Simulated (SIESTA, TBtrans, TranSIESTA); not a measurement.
# Green-function transport: 11 atomic layers of Si(001), Si-terminated, between Al(100) leads (relaxed at zero bias, lead layers held)

A study of how the conductance of 11 atomic layers of Si(001), Si-terminated, between Al(100) leads (relaxed at zero bias, lead layers held) changes with the level of theory. The current runs along the third cell vector; the first and last atoms are layers of the leads.

Main program and level: SIESTA 5.4.2, TranSIESTA 5.4.2 and TBtrans 5.4.2; PBE, numerical atomic orbitals (DZP), PseudoDojo norm-conserving files converted to PSML; other levels are named step by step, in the first sound run; inputs show where later runs differ.

Report form: the programs' logs are mostly left out.

**1. The starting structure**

The cell holds 37 atoms: 26 Al and 11 Si. Its edges and angles: a = 4.040 Å, b = 4.040 Å, c = 39.959 Å, α = 90.0°, β = 90.0°, γ = 90.0°. Regions: left electrode layer, 8 atoms (8 Al); scattering region, 21 atoms (10 Al and 11 Si); right electrode layer, 8 atoms (8 Al). The structure's axis is c.

**2. Relaxation with the leads held**

Contact distances set the coupling to the leads, so they are relaxed before any transport step; the lead layers are held so that they stay copies of the electrode cell.

Input file RELAX.fdf:

```
SystemLabel RELAX
NumberOfAtoms 37
NumberOfSpecies 2
%block ChemicalSpeciesLabel
  1 13 Al
  2 14 Si
%endblock ChemicalSpeciesLabel
LatticeConstant 1.0 Ang
%block LatticeVectors
  4.040000 0.000000 0.000000
  0.000000 4.040000 0.000000
  0.000000 0.000000 39.959286
%endblock LatticeVectors
AtomicCoordinatesFormat Ang
%block AtomicCoordinatesAndAtomicSpecies
  0.000000 0.000000 1.010000 1
  2.020000 2.020000 1.010000 1
  2.020000 0.000000 3.030000 1
  0.000000 2.020000 3.030000 1
  0.000000 0.000000 5.050000 1
  2.020000 2.020000 5.050000 1
  2.020000 0.000000 7.070000 1
  0.000000 2.020000 7.070000 1
  0.000000 0.000000 9.090000 1
  2.020000 2.020000 9.090000 1
  2.020000 0.000000 11.110000 1
  0.000000 2.020000 11.110000 1
  0.000000 0.000000 12.405994 2
  2.020000 0.000000 13.718724 2
  2.020000 2.020000 15.031454 2
  0.000000 2.020000 16.344183 2
  0.000000 0.000000 17.656913 2
  2.020000 0.000000 18.969643 2
  2.020000 2.020000 20.282373 2
  0.000000 2.020000 21.595103 2
  0.000000 0.000000 22.907833 2
  2.020000 0.000000 24.220563 2
  2.020000 2.020000 25.533293 2
  2.020000 0.000000 26.829286 1
  0.000000 2.020000 26.829286 1
  0.000000 0.000000 28.849286 1
  2.020000 2.020000 28.849286 1
  2.020000 0.000000 30.869286 1
  0.000000 2.020000 30.869286 1
  0.000000 0.000000 32.889286 1
  2.020000 2.020000 32.889286 1
  2.020000 0.000000 34.909286 1
  0.000000 2.020000 34.909286 1
  0.000000 0.000000 36.929286 1
  2.020000 2.020000 36.929286 1
  2.020000 0.000000 38.949286 1
  0.000000 2.020000 38.949286 1
%endblock AtomicCoordinatesAndAtomicSpecies
XC.Functional GGA
XC.Authors PBE
PAO.BasisSize DZP
PAO.EnergyShift 0.01 Ry
PAO.SplitNorm 0.15
Mesh.Cutoff 250 Ry
ElectronicTemperature 800 K
Spin non-polarized
MaxSCFIterations 70
SCF.MustConverge true
SCF.DM.Tolerance 0.001
SCF.H.Tolerance 0.01 eV
SCF.Mixer.Method Pulay
SCF.Mixer.Weight 0.05
SCF.Mixer.History 10
WriteMullikenPop 1
%block kgrid.MonkhorstPack
  4 0 0 0.0
  0 4 0 0.0
  0 0 1 0.0
%endblock kgrid.MonkhorstPack
Diag.ParallelOverK true
MD.TypeOfRun Broyden
MD.Steps 16
MD.MaxForceTol 0.08 eV/Ang
MD.MaxDispl 0.15 Ang
Geometry.Must.Converge false
WriteForces true
WriteMDXmol true
%block Geometry.Constraints
  atom [1 -- 8]
  atom [30 -- 37]
%endblock Geometry.Constraints
```

Command:

```sh
> OMP_NUM_THREADS=1 mpirun -n 4 siesta RELAX.fdf > relax.out
```

Run time: 12 min. Hardware: 4 MPI ranks of Arm Neoverse V2, shared host; peak memory 1.7 GiB.

Step by step:

```
step  energy less that of the first step (eV)
   1                                   0.0000
   2                                  -0.4170
   3                                  -0.8977
   4                                  -0.9055
   5                                  -0.9827
   6                                  -0.9971
   7                                  -1.0145
   8                                  -1.0204
```

The atoms that moved most (Å):

```csv
atom,dx,dy,dz,length
Al24,0.000,0.000,0.217,0.217
Al11,0.000,0.000,-0.215,0.215
Si13,0.000,0.000,0.168,0.168
Si23,0.000,0.000,-0.166,0.166
Al27,0.000,0.000,0.165,0.165
Al9,0.000,0.000,-0.153,0.153
Si14,0.000,0.000,0.132,0.132
Si22,0.000,0.000,-0.131,0.131
```

The relaxed structure:

```cif
data_structure
_symmetry_space_group_name_H-M 'P 1'
_symmetry_Int_Tables_number 1
_cell_length_a 4.0400
_cell_length_b 4.0400
_cell_length_c 39.9593
_cell_angle_alpha 90.000
_cell_angle_beta 90.000
_cell_angle_gamma 90.000
_cell_volume 652.20
loop_
_atom_site_label
_atom_site_type_symbol
_atom_site_fract_x
_atom_site_fract_y
_atom_site_fract_z
_atom_site_occupancy
Al1 Al 0.00000 0.00000 0.02528 1
Al2 Al 0.50000 0.50000 0.02528 1
Al3 Al 0.50000 0.00000 0.07583 1
Al4 Al 0.00000 0.50000 0.07583 1
Al5 Al 0.00000 0.00000 0.12638 1
Al6 Al 0.50000 0.50000 0.12638 1
Al7 Al 0.50000 0.00000 0.17693 1
Al8 Al 0.00000 0.50000 0.17693 1
Al9 Al 0.00000 0.00000 0.22366 1
Al10 Al 0.50000 0.50000 0.22611 1
Al11 Al 0.50000 0.00000 0.27265 1
Al12 Al 0.00000 0.50000 0.27519 1
Si13 Si 0.00000 0.00000 0.31467 1
Si14 Si 0.50000 0.00000 0.34662 1
Si15 Si 0.50000 0.50000 0.37840 1
Si16 Si 0.00000 0.50000 0.41044 1
Si17 Si 0.00000 0.00000 0.44264 1
Si18 Si 0.50000 0.00000 0.47473 1
Si19 Si 0.50000 0.50000 0.50681 1
Si20 Si 0.00000 0.50000 0.53900 1
Si21 Si 0.00000 0.00000 0.57105 1
Si22 Si 0.50000 0.00000 0.60285 1
Si23 Si 0.50000 0.50000 0.63484 1
Al24 Al 0.50000 0.00000 0.67685 1
Al25 Al 0.00000 0.50000 0.67432 1
Al26 Al 0.00000 0.00000 0.72357 1
Al27 Al 0.50000 0.50000 0.72609 1
Al28 Al 0.50000 0.00000 0.77321 1
Al29 Al 0.00000 0.50000 0.77395 1
Al30 Al 0.00000 0.00000 0.82307 1
Al31 Al 0.50000 0.50000 0.82307 1
Al32 Al 0.50000 0.00000 0.87362 1
Al33 Al 0.00000 0.50000 0.87362 1
Al34 Al 0.00000 0.00000 0.92417 1
Al35 Al 0.50000 0.50000 0.92417 1
Al36 Al 0.50000 0.00000 0.97472 1
Al37 Al 0.00000 0.50000 0.97472 1
```

Numbers from this step:

- free energy: -2900.7145 eV
- Fermi energy: -4.599 eV
- orbitals: 481
- largest force component on a free atom: 0.07261 eV/Å
- geometry steps: 9

The path lists 8 of the run's 9 geometries; the energy of the last one is missing from the table. From the first geometry to the last the energy changes by -1.03 eV.

**3. The electrode**

This step: PBE, numerical atomic orbitals (DZP), PseudoDojo norm-conserving files converted to PSML; periodic bulk run (SIESTA 5.4.2).

System of this step: principal layer of the lead. The structure is cubic, space group Fm-3m (No. 225). Conventional cell: a = 4.040 Å, b = 4.040 Å, c = 4.040 Å, α = 90.00°, β = 90.00°, γ = 90.00°. Al has 12 Al at 2.86 Å nearest.

The half-infinite leads enter through self-energies, which come from the Hamiltonian of one bulk principal layer. This run also gives the lead's Fermi level, to which the junction is matched.

Input file ELEC.fdf:

```
SystemLabel ELEC
NumberOfAtoms 8
NumberOfSpecies 2
%block ChemicalSpeciesLabel
  1 13 Al
  2 14 Si
%endblock ChemicalSpeciesLabel
LatticeConstant 1.0 Ang
%block LatticeVectors
  4.040000 0.000000 0.000000
  0.000000 4.040000 0.000000
  0.000000 0.000000 8.080000
%endblock LatticeVectors
AtomicCoordinatesFormat Ang
%block AtomicCoordinatesAndAtomicSpecies
  0.000000 0.000000 1.010000 1
  2.020000 2.020000 1.010000 1
  2.020000 0.000000 3.030000 1
  0.000000 2.020000 3.030000 1
  0.000000 0.000000 5.050000 1
  2.020000 2.020000 5.050000 1
  2.020000 0.000000 7.070000 1
  0.000000 2.020000 7.070000 1
%endblock AtomicCoordinatesAndAtomicSpecies
XC.Functional GGA
XC.Authors PBE
PAO.BasisSize DZP
PAO.EnergyShift 0.01 Ry
PAO.SplitNorm 0.15
Mesh.Cutoff 250 Ry
ElectronicTemperature 300 K
Spin non-polarized
MaxSCFIterations 200
SCF.MustConverge true
SCF.DM.Tolerance 0.0001
SCF.H.Tolerance 0.001 eV
SCF.Mixer.Method Pulay
SCF.Mixer.Weight 0.05
SCF.Mixer.History 10
WriteMullikenPop 1
%block kgrid.MonkhorstPack
  6 0 0 0.0
  0 6 0 0.0
  0 0 12 0.0
%endblock kgrid.MonkhorstPack
Diag.ParallelOverK true
TS.HS.Save true
TS.DE.Save true
```

Command:

```sh
> OMP_NUM_THREADS=1 mpirun -n 4 siesta ELEC.fdf > dzp.lead.out
```

It took 12 s on 4 MPI ranks; peak memory 0.86 GiB.

Numbers from this step:

```yaml
free_energy: -503.9435 eV
fermi_energy: -4.674 eV
orbitals: 104
largest_coupling_past_the_next_principal_layer: 0 eV
```

SIESTA lists orbital radii in bohr. The longest on the lead's atoms, 7.97 bohr, is 4.22 Å, so two such orbitals overlap up to 8.43 Å; the nearest atoms of layers two apart are 10.30 Å apart. The projectors of the pseudopotentials let the Hamiltonian reach a little farther than the overlap.

The open system couples each principal layer to its neighbours alone. The stored Hamiltonian has no element past the next layer.

**4. Self-consistent junction, 0 V**

This step: PBE, numerical atomic orbitals (DZP), PseudoDojo norm-conserving files converted to PSML; open system by non-equilibrium Green functions (TranSIESTA 5.4.2).

System of this step: 11 atomic layers of Si(001), Si-terminated, between Al(100) leads as built, then relaxed. The cell holds 37 atoms: 26 Al and 11 Si. Cell: a = 4.040 Å, b = 4.040 Å, c = 39.959 Å, α = 90.0°, β = 90.0°, γ = 90.0°. Regions: left electrode layer, 8 atoms (8 Al); scattering region, 21 atoms (10 Al and 11 Si); right electrode layer, 8 atoms (8 Al). The structure's axis is c.

Now the junction itself. A periodic cycle gives a start, then the density is found from Green functions with open boundaries, summed on a complex contour that starts below the deepest valence shell.

Input file DEV.fdf:

```
SystemLabel DEV
NumberOfAtoms 37
NumberOfSpecies 2
%block ChemicalSpeciesLabel
  1 13 Al
  2 14 Si
%endblock ChemicalSpeciesLabel
LatticeConstant 1.0 Ang
%block LatticeVectors
  4.040000 0.000000 0.000000
  0.000000 4.040000 0.000000
  0.000000 0.000000 39.959286
%endblock LatticeVectors
AtomicCoordinatesFormat Ang
%block AtomicCoordinatesAndAtomicSpecies
  0.000000 0.000000 1.010000 1
  2.020000 2.020000 1.010000 1
  2.020000 0.000000 3.030000 1
  0.000000 2.020000 3.030000 1
  0.000000 0.000000 5.050000 1
  2.020000 2.020000 5.050000 1
  2.020000 0.000000 7.070000 1
  0.000000 2.020000 7.070000 1
  0.000000 0.000000 8.937206 1
  2.020000 2.020000 9.034995 1
  2.020000 0.000000 10.894700 1
  0.000000 2.020000 10.996554 1
  0.000000 0.000000 12.573958 2
  2.020000 0.000000 13.850540 2
  2.020000 2.020000 15.120560 2
  0.000000 2.020000 16.401065 2
  0.000000 0.000000 17.687653 2
  2.020000 0.000000 18.969714 2
  2.020000 2.020000 20.251693 2
  0.000000 2.020000 21.538147 2
  0.000000 0.000000 22.818773 2
  2.020000 0.000000 24.089520 2
  2.020000 2.020000 25.367632 2
  2.020000 0.000000 27.046641 1
  0.000000 2.020000 26.945319 1
  0.000000 0.000000 28.913226 1
  2.020000 2.020000 29.014100 1
  2.020000 0.000000 30.896952 1
  0.000000 2.020000 30.926674 1
  0.000000 0.000000 32.889286 1
  2.020000 2.020000 32.889286 1
  2.020000 0.000000 34.909286 1
  0.000000 2.020000 34.909286 1
  0.000000 0.000000 36.929286 1
  2.020000 2.020000 36.929286 1
  2.020000 0.000000 38.949286 1
  0.000000 2.020000 38.949286 1
%endblock AtomicCoordinatesAndAtomicSpecies
XC.Functional GGA
XC.Authors PBE
PAO.BasisSize DZP
PAO.EnergyShift 0.01 Ry
PAO.SplitNorm 0.15
Mesh.Cutoff 250 Ry
ElectronicTemperature 300 K
Spin non-polarized
MaxSCFIterations 200
SCF.MustConverge true
SCF.DM.Tolerance 0.002
SCF.H.Tolerance 0.03 eV
TS.SCF.DM.Tolerance 0.0001
TS.SCF.H.Tolerance 2.205e-04 Ry
SCF.Mixer.Method Pulay
SCF.Mixer.Weight 0.05
SCF.Mixer.History 10
WriteMullikenPop 1
%block kgrid.MonkhorstPack
  6 0 0 0.0
  0 6 0 0.0
  0 0 2 0.0
%endblock kgrid.MonkhorstPack
%block TS.Elecs
  Left
  Right
%endblock TS.Elecs
%block TS.Elec.Left
  HS ELEC.TSHS
  DM-init bulk
  chemical-potential Left
  semi-inf-direction -A3
  electrode-position 1
  bulk true
  Eta 0.0001 eV
  Out-of-core true
  tbt.Out-of-core false
%endblock TS.Elec.Left
%block TS.Elec.Right
  HS ELEC.TSHS
  DM-init bulk
  chemical-potential Right
  semi-inf-direction +A3
  electrode-position end -1
  bulk true
  Eta 0.0001 eV
  Out-of-core true
  tbt.Out-of-core false
%endblock TS.Elec.Right
%block TS.ChemPots
  Left
  Right
%endblock TS.ChemPots
%block TS.ChemPot.Left
  mu V/2
  contour.eq
    begin
      C-Left
      T-Left
    end
%endblock TS.ChemPot.Left
%block TS.Contour.C-Left
  part circle
  from -30.0 eV + V/2 to -10 kT + V/2
  points 25
  method g-legendre
%endblock TS.Contour.C-Left
%block TS.Contour.T-Left
  part tail
  from prev to inf
  points 10
  method g-fermi
%endblock TS.Contour.T-Left
%block TS.ChemPot.Right
  mu -V/2
  contour.eq
    begin
      C-Right
      T-Right
    end
%endblock TS.ChemPot.Right
%block TS.Contour.C-Right
  part circle
  from -30.0 eV - V/2 to -10 kT - V/2
  points 25
  method g-legendre
%endblock TS.Contour.C-Right
%block TS.Contour.T-Right
  part tail
  from prev to inf
  points 10
  method g-fermi
%endblock TS.Contour.T-Right
TS.Elecs.Neglect.Principal true
TS.Contours.Eq.Pole 2.5 eV
%block TS.Contours.nEq
  neq
%endblock TS.Contours.nEq
%block TS.Contour.nEq.neq
  part line
  from -|V|/2 - 5 kT to |V|/2 + 5 kT
  delta 0.02 eV
  method mid-rule
%endblock TS.Contour.nEq.neq
Diag.ParallelOverK true
SaveElectrostaticPotential true
DM.UseSaveDM true
SolutionMethod transiesta
TS.Voltage 0 eV
TS.SCF.dQ.Converge false
TS.Contours.nEq.Eta 0.005 eV
```

Command:

```sh
> OMP_NUM_THREADS=1 mpirun -n 4 siesta DEV.fdf > dzp.scf0.out
```

The job ended after 7.1 min (4 MPI ranks; peak memory 1.7 GiB).

Numbers from this step:

| Item | Value |
| --- | --- |
| orbitals | 481 |
| excess charge of the open region | -0.0168 e |

The open region is not held to a fixed charge; it ends 0.017 electron under neutrality, which is small.

[end of part 1 of 3]

[Logs are printed without paths, hosts, clocks, repeated set-up lines and the standing remarks that a program may print on its own settings, such as how far it seeks lower states.]

[Hosts, paths, dates, database ids (printed as entryN), source tags and the programs' standing remarks are cut or masked in the printed files.]
